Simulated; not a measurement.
# Simulated STM of Re(0001)-(√3×√3)R30°-Ce, hcp site

What would an STM show on Re(0001)-(√3×√3)R30°-Ce, hcp site at several biases?

Method: plane-wave DFT, LDA, built-in PAW, in the first sound run; inputs show where later runs differ.

## Step 1: The starting structure

The cell holds 13 atoms: 12 Re and 1 Ce. Cell: a = 4.780 Å, b = 4.780 Å, c = 26.937 Å, α = 90.0°, β = 90.0°, γ = 60.0°. Vacuum lies along c.

## Step 2: Relaxing the slab

The structure is relaxed first, because levels and dipoles at a surface follow the positions of the outer atoms.

File input.yaml:

```yaml
crystal:
  lattice:
    - [4.7804602289, 0.0, 0.0]
    - [2.3902301144, 4.14, 0.0]
    - [0.0, 0.0, 26.9368537587]
  atoms:
    - { symbol: Re, position: [0.0, 0.33333333, 0.3155528139] }
    - { symbol: Re, position: [0.33333333, 0.66666667, 0.3155528139] }
    - { symbol: Re, position: [0.66666667, 0.0, 0.3155528139] }
    - { symbol: Re, position: [0.0, 0.0, 0.3982907616] }
    - { symbol: Re, position: [0.33333333, 0.33333333, 0.3982907616] }
    - { symbol: Re, position: [0.66666667, 0.66666667, 0.3982907616] }
    - { symbol: Re, position: [0.0, 0.33333333, 0.4810287094] }
    - { symbol: Re, position: [0.33333333, 0.66666667, 0.4810287094] }
    - { symbol: Re, position: [0.66666667, 0.0, 0.4810287094] }
    - { symbol: Re, position: [0.0, 0.0, 0.5637666572] }
    - { symbol: Re, position: [0.33333333, 0.33333333, 0.5637666572] }
    - { symbol: Re, position: [0.66666667, 0.66666667, 0.5637666572] }
    - { symbol: Ce, position: [0.6666666667, 1.0, 0.6844471861] }
kpoints:
  mp_grid: { grid: [7, 7, 1] }
hamiltonian:
  xc: lda
scf:
  occupations: { method: fermi_dirac, width: 0.1 }
  convergence: { dr2_threshold: 1.0e-08 }
efield:
  axis: 3
  dipole_correction: true
  ramp_position: 0.97
  ramp_width: 0.06
relax:
  f_tol: 0.015
  max_steps: 90
  constraints: [{ sites: [0, 1, 2, 3, 4, 5] }]
output:
  write_potential: true
  write_density: true
  volumetric_format: npy
```

On the command line:

```console
> dft run input.yaml --threads 4 --pin off --max-ram 12288MiB --backend cpu --events-out ev --progress --plain --runs-dir out
```

Numbers of over 12 decimals in the logs are rounded to 6 here.

Output:

```text
Engine: dft, aarch64-unknown-linux-gnu
Pseudopotentials: kind: paw
Pseudopotential: Re, paw, valence charge 15, recommended cutoff 420 eV (normal), Re.paw
Pseudopotential: Ce, paw, valence charge 12, recommended cutoff 420 eV (normal), Ce.paw
Functional definition: SPW92
  exchange = slater_x
  correlation = pw_c
Crystal: 13 atoms, lattice volume = 533.110 Å³
Basis set: ecut = 420 eV, 10261 PW (Γ)
Bands: 116, of which v1, the nominal top of the filled ones, is band 96 counted from 1 (95 counted from 0)
Symmetry: 6 space group operations
Space group: P31m (ITA 157), of the structure as read, at distance tolerance 8.1e-5 Å
k-points: 8 of 49 (time reversal used)
Non-local potential: Re, projectors of the file, l = 0: 3, l = 1: 2, l = 2: 2, l = 3: 1
Non-local potential: Ce, projectors of the file, l = 0: 3, l = 1: 2, l = 2: 2, l = 3: 3
PAW form: soft (Blöchl's): semilocal exchange-correlation on the pseudo side does not see the compensation charge
PAW frozen core: Re, regenerated for the run's functional, and the local potential with it (the file was generated under x = pbe(κ = 0.804, μ = 0.219515), c = pbe(β = 0.066725))
PAW frozen core: Ce, regenerated for the run's functional, and the local potential with it (the file was generated under x = pbe(κ = 0.804, μ = 0.219515), c = pbe(β = 0.066725))
PAW one-centre angular grid: Re, 590 points (default); XC on 64 Gauss nodes
PAW one-centre angular grid: Ce, 590 points (default); XC on 64 Gauss nodes
Initial density: superposition of atomic densities (neutral atoms: chi_scale 0, normalization atom), corrected by the library's trained network
Initial wavefunctions: pseudopotential atomic-orbital guess
Functional: x = slater, c = lda
SCF iter   1: F=—  HF=-133680.150391 eV  |F-HF|=—  |Δ(HF+E_count)|=         —  Δρ=9.04e-3  dr2=3.06e0  ethr=1.77e-3  p=0.245 e·Å  D=8.32e-2 V/Å  ΔV_dip=-2.24 eV  dr2_dipole=1.41e-2  V_vac-E_F(+/−)=3.20/5.44 eV  ⟨swp⟩=8.8  Hψ=4278  notcnv=0
efield: sawtooth ramp at fractional position 0.9700 (set: `efield.ramp_position`, or a place that a band, a saddle search or an elastic batch's reference lends), width 0.0600; the density the first Hamiltonian is built on has a dipole p = 0.245 e·Å; the dipole correction subtracts the counter field D = 8.32e-2 V/Å, which shifts the + side's vacuum level by -2.24 eV against the − side's; the planar-averaged density in the ramp window peaks in size at 2.0e-5 e/Å³
preconditioner: auto → LDOS  [metal: Δε(μ)=0.081 eV  Ē_g=4.739 eV  σ=0.100 eV  W_gap=0.20  n_scr=108 (ndim 8)  ℏωp=15.6 eV  f_vac=0.497  D(μ)=21.32/eV (n_scr^D=166)  β→1.0]
SCF iter   2: F=—  HF=-133680.150310 eV  |F-HF|=—  |Δ(HF+E_count)|=   8.11e-5  Δρ=8.72e-3  dr2=5.58e0  ethr=1.59e-3  p=0.243 e·Å  D=8.24e-2 V/Å  ΔV_dip=-2.22 eV  dr2_dipole=2.14e0  V_vac-E_F(+/−)=3.09/5.31 eV  ⟨swp⟩=2.8  Hψ=1535  notcnv=0  recentre
SCF iter   3: F=—  HF=-133680.028483 eV  |F-HF|=—  |Δ(HF+E_count)|=   1.22e-1  Δρ=3.84e-3  dr2=1.28e-1  ethr=1.59e-3  p=0.238 e·Å  D=8.08e-2 V/Å  ΔV_dip=-2.18 eV  dr2_dipole=1.89e-2  V_vac-E_F(+/−)=3.17/5.35 eV  ⟨swp⟩=2.1  Hψ=1112  notcnv=0
SCF iter   4: F=—  HF=-133680.065717 eV  |F-HF|=—  |Δ(HF+E_count)|=   3.72e-2  Δρ=8.09e-3  dr2=6.37e-1  ethr=6.66e-5  p=0.241 e·Å  D=8.19e-2 V/Å  ΔV_dip=-2.21 eV  dr2_dipole=2.25e-1  V_vac-E_F(+/−)=3.16/5.36 eV  ⟨swp⟩=2.0  Hψ=1437  notcnv=0
SCF iter   5: F=—  HF=-133680.034094 eV  |F-HF|=—  |Δ(HF+E_count)|=   3.16e-2  Δρ=2.30e-3  dr2=3.19e-2  ethr=6.66e-5  p=0.241 e·Å  D=8.19e-2 V/Å  ΔV_dip=-2.21 eV  dr2_dipole=9.55e-3  V_vac-E_F(+/−)=3.14/5.35 eV  ⟨swp⟩=2.0  Hψ=985  notcnv=0
SCF iter   6: F=—  HF=-133680.030330 eV  |F-HF|=—  |Δ(HF+E_count)|=   3.76e-3  Δρ=4.62e-4  dr2=1.58e-3  ethr=1.66e-5  p=0.238 e·Å  D=8.09e-2 V/Å  ΔV_dip=-2.18 eV  dr2_dipole=4.38e-5  V_vac-E_F(+/−)=3.15/5.33 eV  ⟨swp⟩=2.0  Hψ=1281  notcnv=0
SCF iter   7: F=—  HF=-133680.030202 eV  |F-HF|=—  |Δ(HF+E_count)|=   1.28e-4  Δρ=1.25e-4  dr2=9.59e-5  ethr=8.22e-7  p=0.238 e·Å  D=8.09e-2 V/Å  ΔV_dip=-2.18 eV  dr2_dipole=3.03e-6  V_vac-E_F(+/−)=3.15/5.33 eV  ⟨swp⟩=2.1  Hψ=1319  notcnv=0
SCF iter   8: F=—  HF=-133680.030212 eV  |F-HF|=—  |Δ(HF+E_count)|=   1.01e-5  Δρ=6.86e-5  dr2=7.92e-5  ethr=5.00e-8  p=0.238 e·Å  D=8.08e-2 V/Å  ΔV_dip=-2.18 eV  dr2_dipole=3.03e-5  V_vac-E_F(+/−)=3.16/5.33 eV  ⟨swp⟩=3.1  Hψ=1803  notcnv=0
SCF iter   9: F=—  HF=-133680.030212 eV  |F-HF|=—  |Δ(HF+E_count)|=   4.66e-7  Δρ=1.04e-4  dr2=1.61e-4  ethr=4.13e-8  p=0.238 e·Å  D=8.08e-2 V/Å  ΔV_dip=-2.18 eV  dr2_dipole=4.86e-5  V_vac-E_F(+/−)=3.16/5.33 eV  ⟨swp⟩=2.2  Hψ=1215  notcnv=0
SCF iter  10: F=—  HF=-133680.030217 eV  |F-HF|=—  |Δ(HF+E_count)|=   4.90e-6  Δρ=6.67e-5  dr2=6.69e-5  ethr=4.13e-8  p=0.238 e·Å  D=8.07e-2 V/Å  ΔV_dip=-2.17 eV  dr2_dipole=1.94e-5  V_vac-E_F(+/−)=3.16/5.33 eV  ⟨swp⟩=1.2  Hψ=992  notcnv=0
SCF iter  11: F=—  HF=-133680.030209 eV  |F-HF|=—  |Δ(HF+E_count)|=   7.25e-6  Δρ=3.32e-5  dr2=1.65e-5  ethr=3.48e-8  p=0.238 e·Å  D=8.07e-2 V/Å  ΔV_dip=-2.17 eV  dr2_dipole=4.47e-6  V_vac-E_F(+/−)=3.16/5.33 eV  ⟨swp⟩=1.1  Hψ=938  notcnv=0
SCF iter  12: F=—  HF=-133680.031386 eV  |F-HF|=—  |Δ(HF+E_count)|=   1.18e-3  Δρ=4.68e-6  dr2=4.23e-7  ethr=8.60e-9  p=0.238 e·Å  D=8.07e-2 V/Å  ΔV_dip=-2.17 eV  dr2_dipole=1.49e-7  V_vac-E_F(+/−)=3.16/5.33 eV  ⟨swp⟩=1.5  Hψ=1085  notcnv=0
SCF iter  13: F=-133680.031386 eV  HF=-133680.031386 eV  |F-HF|=4.69e-9  |Δ(HF+E_count)|=   1.14e-8  Δρ=6.75e-7  dr2=5.42e-9  ethr=5.21e-12  p=0.238 e·Å  D=8.07e-2 V/Å  ΔV_dip=-2.17 eV  dr2_dipole=1.35e-10  V_vac-E_F(+/−)=3.16/5.33 eV  ⟨swp⟩=10.2  Hψ=8209  notcnv=0
SCF 1 converged in 13 iterations: F = -133680.031386 eV  dr2 = 5.42e-9
  greatest PAW one-centre occupation: 0.999 electrons in one spin orbital (limit 2), on the Re atom at site 4 (counted from 0), in its partial waves of l = 0
relax step   1: F+E_penalty+E_count = -133680.03138631 eV  Δ(F+E_penalty+E_count) = +0.000e0 eV  max|allowed force component| = 2.140e0 eV/Å  Δτ_max = 0.0000 Å  (13 SCF iters, accepted)
Initial density: handed on by an earlier stage of this run
Initial wavefunctions: those handed on with the density
iter 1 solved again at ethr=1.64e-3 eV; its pass at ethr=3.10e-3 eV (dr2=3.14e0 eV) is discarded
SCF iter   1: F=—  HF=-133680.888877 eV  |F-HF|=—  |Δ(HF+E_count)|=         —  Δρ=1.00e-2  dr2=3.30e0  ethr=1.64e-3  p=0.238 e·Å  D=8.07e-2 V/Å  ΔV_dip=-2.17 eV  dr2_dipole=2.46e-2  V_vac-E_F(+/−)=3.20/5.38 eV  ⟨swp⟩=1.4  Hψ=3231  notcnv=0
[...]
relax step   8: F+E_penalty+E_count = -133682.61154333 eV  Δ(F+E_penalty+E_count) = -2.781e-2 eV  max|allowed force component| = 1.387e-1 eV/Å  Δτ_max = 0.1049 Å  (13 SCF iters, accepted)
SCF iter   1: F=—  HF=-133682.613903 eV  |F-HF|=—  |Δ(HF+E_count)|=         —  Δρ=1.80e-3  dr2=2.84e-2  ethr=2.18e-4  p=0.268 e·Å  D=9.08e-2 V/Å  ΔV_dip=-2.45 eV  dr2_dipole=1.95e-3  V_vac-E_F(+/−)=2.90/5.35 eV  ⟨swp⟩=2.0  Hψ=1381  notcnv=0
efield: sawtooth ramp at fractional position 0.9700 (set: `efield.ramp_position`, or a place that a band, a saddle search or an elastic batch's reference lends), width 0.0600; the density the first Hamiltonian is built on has a dipole p = 0.268 e·Å; the dipole correction subtracts the counter field D = 9.08e-2 V/Å, which shifts the + side's vacuum level by -2.45 eV against the − side's; the planar-averaged density in the ramp window peaks in size at 8.0e-7 e/Å³
preconditioner: auto → LDOS  [metal: Δε(μ)=0.006 eV  Ē_g=4.979 eV  σ=0.100 eV  W_gap=0.01  n_scr=108 (ndim 8)  ℏωp=15.6 eV  f_vac=0.554  D(μ)=13.96/eV (n_scr^D=96)  β→1.0]
SCF iter   2: F=—  HF=-133682.614779 eV  |F-HF|=—  |Δ(HF+E_count)|=   8.77e-4  Δρ=9.89e-4  dr2=1.34e-2  ethr=1.48e-5  p=0.268 e·Å  D=9.10e-2 V/Å  ΔV_dip=-2.45 eV  dr2_dipole=1.84e-3  V_vac-E_F(+/−)=2.90/5.35 eV  ⟨swp⟩=2.0  Hψ=1456  notcnv=0
SCF iter   3: F=—  HF=-133682.612750 eV  |F-HF|=—  |Δ(HF+E_count)|=   2.03e-3  Δρ=1.84e-4  dr2=8.91e-4  ethr=6.95e-6  p=0.268 e·Å  D=9.10e-2 V/Å  ΔV_dip=-2.45 eV  dr2_dipole=3.45e-4  V_vac-E_F(+/−)=2.90/5.35 eV  ⟨swp⟩=2.5  Hψ=1322  notcnv=0
SCF iter   4: F=—  HF=-133682.612692 eV  |F-HF|=—  |Δ(HF+E_count)|=   5.83e-5  Δρ=1.09e-4  dr2=1.95e-4  ethr=4.64e-7  p=0.268 e·Å  D=9.11e-2 V/Å  ΔV_dip=-2.45 eV  dr2_dipole=9.24e-6  V_vac-E_F(+/−)=2.89/5.35 eV  ⟨swp⟩=2.6  Hψ=1435  notcnv=0
SCF iter   5: F=—  HF=-133682.612659 eV  |F-HF|=—  |Δ(HF+E_count)|=   3.29e-5  Δρ=2.88e-5  dr2=1.11e-5  ethr=1.01e-7  p=0.269 e·Å  D=9.12e-2 V/Å  ΔV_dip=-2.46 eV  dr2_dipole=4.59e-6  V_vac-E_F(+/−)=2.89/5.35 eV  ⟨swp⟩=2.0  Hψ=1336  notcnv=0
SCF iter   6: F=—  HF=-133682.613836 eV  |F-HF|=—  |Δ(HF+E_count)|=   1.18e-3  Δρ=1.55e-5  dr2=3.73e-6  ethr=5.80e-9  p=0.269 e·Å  D=9.12e-2 V/Å  ΔV_dip=-2.46 eV  dr2_dipole=9.98e-7  V_vac-E_F(+/−)=2.89/5.35 eV  ⟨swp⟩=2.0  Hψ=1659  notcnv=0
SCF iter   7: F=—  HF=-133682.613838 eV  |F-HF|=—  |Δ(HF+E_count)|=   1.30e-6  Δρ=5.51e-6  dr2=4.41e-7  ethr=1.94e-9  p=0.269 e·Å  D=9.13e-2 V/Å  ΔV_dip=-2.46 eV  dr2_dipole=8.73e-9  V_vac-E_F(+/−)=2.89/5.35 eV  ⟨swp⟩=2.0  Hψ=1348  notcnv=0
SCF iter   8: F=—  HF=-133682.613838 eV  |F-HF|=—  |Δ(HF+E_count)|=   2.72e-8  Δρ=1.69e-6  dr2=6.09e-8  ethr=2.30e-10  p=0.269 e·Å  D=9.13e-2 V/Å  ΔV_dip=-2.46 eV  dr2_dipole=4.42e-9  V_vac-E_F(+/−)=2.89/5.35 eV  ⟨swp⟩=2.2  Hψ=1289  notcnv=0
SCF iter   9: F=-133682.613838 eV  HF=-133682.613838 eV  |F-HF|=6.26e-9  |Δ(HF+E_count)|=  9.31e-10  Δρ=5.04e-7  dr2=5.70e-9  ethr=5.21e-12  p=0.269 e·Å  D=9.14e-2 V/Å  ΔV_dip=-2.46 eV  dr2_dipole=1.86e-9  V_vac-E_F(+/−)=2.89/5.35 eV  ⟨swp⟩=10.9  Hψ=7391  notcnv=0
SCF 9 converged in 9 iterations: F = -133682.613838 eV  dr2 = 5.70e-9
relax step   9: F+E_penalty+E_count = -133682.61383750 eV  Δ(F+E_penalty+E_count) = -2.294e-3 eV  max|allowed force component| = 1.473e-2 eV/Å  Δτ_max = 0.0148 Å  (9 SCF iters, accepted)
NSCF: frozen V_eff on 8 k-points
the band table was solved once a step of the walk had ended and its energy, with any forces and stress, was formed, with the checks that follow a solve (4262 applications of the Hamiltonian). They found nothing against the state; the energy, forces and stress were not computed again (output.eigenvalues in the input reference)
WARN: The output density's exchange-correlation potential varies sharply where the density is thin. Do not read a vacuum level from v_tot or v_xc, or from such a field of the output density. On a cell that repeats whose density bears no net charge and no dipole along the vacuum's axis use v_es (v_loc + v_h of the components); under efield.dipole_correction with no amplitude use v_es + v_field, which holds any externa [...]
SCF converged after 9 iterations
Free energy (F): -133682.613838 eV
Harris-Foulkes:  -133682.613838 eV  (|F-HF|=6.26e-9)
Internal energy: -133682.137269 eV  (E = F + TS)
E sigma→0 (E₀):  -133682.375553 eV
Entropy (-TS):   -0.476569 eV (-36.659 meV/atom)
Fermi energy:    6.280351 eV
Dipole field:    D = 0.091388 V/Å  (p = 0.269244 e·Å, saw-weighted, corrected)
Work function:   Φ+ = 2.8880 eV   Φ− = 5.3497 eV
Levels:          The Fermi level and band energies are counted from a zero that moves with the ramp; work functions are not
--- Per-component energies (eV) ---
  E_band       = -4149.231976
  E_kinetic    = 6863.092045
  E_local      = -328807.047185  (includes V_loc(G=0)·N_el)
  E_nonlocal   = 625.377093
  E_hartree    = 161396.742561
  E_xc         = -5023.266597
  E_vxc        = -3892.567192  (∫ρ·V_xc dr)
  E_paw        = -106128.296419  (= ΣΔE_a)
  E_vpaw       = -1754.713821  (= ΣTr[D̂ρ^β])
  E_aug_tail   = -0.000929  (compensation charges beyond the density's cutoff)
  E_efield     = 0.012303  (sawtooth field / dipole correction)
  E_vefield    = 23.183968  (∫n·V_field dr)
  E_ewald      = 137386.985597
  E_core_change = 4.264264  (= ΣΔE_core)
  E_smearing   = -0.476569  (= −TS)
  E_closure    = 0.000000  (closes the sum)
  Σ components = -133682.613838   (vs F -133682.613838, Δ=0.00e0)
--- Forces (eV/Å), atoms counted from 1 ---
  atom   1  Re     0.00000000    -0.00000000     1.69813276
  atom   2  Re     0.00000000    -0.00000000     1.69813276
  atom   3  Re     0.00000000    -0.00000000     1.45923026
  atom   4  Re    -0.10350382    -0.00000000    -1.62023323
  atom   5  Re     0.05175191    -0.08963694    -1.62023323
  atom   6  Re     0.05175191     0.08963694    -1.62023323
  atom   7  Re     0.00000000     0.00000000     0.00529774
  atom   8  Re     0.00000000     0.00000000     0.00529774
  atom   9  Re     0.00000000     0.00000000     0.01473329
  atom  10  Re    -0.01000136    -0.00000000    -0.01119311
  atom  11  Re     0.00500068    -0.00866143    -0.01119311
  atom  12  Re     0.00500068     0.00866143    -0.01119311
  atom  13  Ce     0.00000000    -0.00000000     0.01326602
  max |Σ_I F_I| component: 1.88e-4 eV/Å
--- Band table (eV; the first three rows and the last of 8) ---
  k-point 0: bands = [... 92 lower, 5.2409, 5.3525, 5.9958, 5.9958, 6.2644, 6.2644, 6.4244, 6.7042, ... 16 higher]
  k-point 1: bands = [... 92 lower, 5.4425, 5.4630, 5.7973, 5.8997, 6.0338, 6.2297, 6.2703, 6.6450, ... 16 higher]
  k-point 2: bands = [... 92 lower, 5.6827, 5.8354, 5.9016, 6.0498, 6.2134, 6.3637, 6.4797, 6.5248, ... 16 higher]
  k-point 7: bands = [... 92 lower, 5.9449, 5.9605, 6.2718, 6.4405, 6.5702, 6.6824, 6.7108, 6.7229, ... 16 higher]
--- Relaxed structure (9 steps of the walk, 9 accepted, 0 SCFs on fresh bases) ---
  F+E_penalty+E_count = -133682.61383750 eV   max|allowed force component| = 1.473e-2 eV/Å
  atoms:
    - { symbol: Re, position: [0.0, 0.333333, 0.3155528139] }
    - { symbol: Re, position: [0.333333, 0.666667, 0.3155528139] }
    - { symbol: Re, position: [0.666667, 0.0, 0.3155528139] }
    - { symbol: Re, position: [-1.6666667277056908e-9, 0.0, 0.3982907616] }
    - { symbol: Re, position: [0.333333, 0.333333, 0.3982907616] }
    - { symbol: Re, position: [0.666667, 0.666667, 0.3982907616] }
    - { symbol: Re, position: [0.0, 0.333333, 0.479742] }
    - { symbol: Re, position: [0.333333, 0.666667, 0.479742] }
    - { symbol: Re, position: [0.666667, -4.848879606047079e-19, 0.483354] }
    - { symbol: Re, position: [0.010758, 1.3344923319276066e-18, 0.559457] }
    - { symbol: Re, position: [0.322575, 0.344092, 0.559457] }
    - { symbol: Re, position: [0.666667, 0.655908, 0.559457] }
    - { symbol: Ce, position: [0.666667, 1.0, 0.637589] }
```

It took 3.2 min on 4 threads of Arm Neoverse V1, shared host; peak memory 1.5 GiB; 12 min of CPU time.

This run has no spin polarisation, although Ce can carry a moment.

Relaxation path:

| step | energy less that of the first step (eV) | largest force component (eV/Å) |
| --- | --- | --- |
| 1 | 0.0000 | 2.1401 |
| 2 | -0.6289 | 2.2165 |
| 3 | -1.0983 | 2.3455 |
| 4 | -1.5651 | 2.3117 |
| 5 | -2.0048 | 2.0064 |
| 6 | -2.3457 | 1.2841 |
| 7 | -2.5523 | 0.3956 |
| 8 | -2.5802 | 0.1387 |
| 9 | -2.5825 | 0.0147 |

Forces are held to the 6 operations that the run works with; a distortion that breaks them can't arise in this run.

The atoms that moved most (Å):

| atom | dx | dy | dz | length |
| --- | --- | --- | --- | --- |
| Ce13 | 0.000 | 0.000 | -1.262 | 1.262 |
| Re12 | -0.026 | -0.045 | -0.116 | 0.127 |
| Re11 | -0.026 | 0.045 | -0.116 | 0.127 |
| Re10 | 0.051 | 0.000 | -0.116 | 0.127 |
| Re9 | 0.000 | 0.000 | 0.063 | 0.063 |
| Re7 | 0.000 | 0.000 | -0.035 | 0.035 |
| Re8 | 0.000 | 0.000 | -0.035 | 0.035 |

This step gave:

* energy at zero smearing: -133682.3756 eV
* work function, upper face: 2.888 eV
* work function, lower face: 5.350 eV
* dipole along the normal: 0.2692 e·Å
* step between the vacuum levels: -2.462 eV

The relaxation took 9 steps and lowered the energy by 2.6 eV; the largest force on the free atoms ends at 0.015 eV/Å.

The work function of the upper face is 2.89 eV.

(Part 1 of 4 ends here.)

[Logs are printed without paths, hosts, clocks, repeated set-up lines and the standing remarks that a program may print on its own settings, such as how far it seeks lower states.]

[Hosts, paths, dates, database ids (printed as entryN), source tags and the programs' standing remarks are cut or masked in the printed files.]
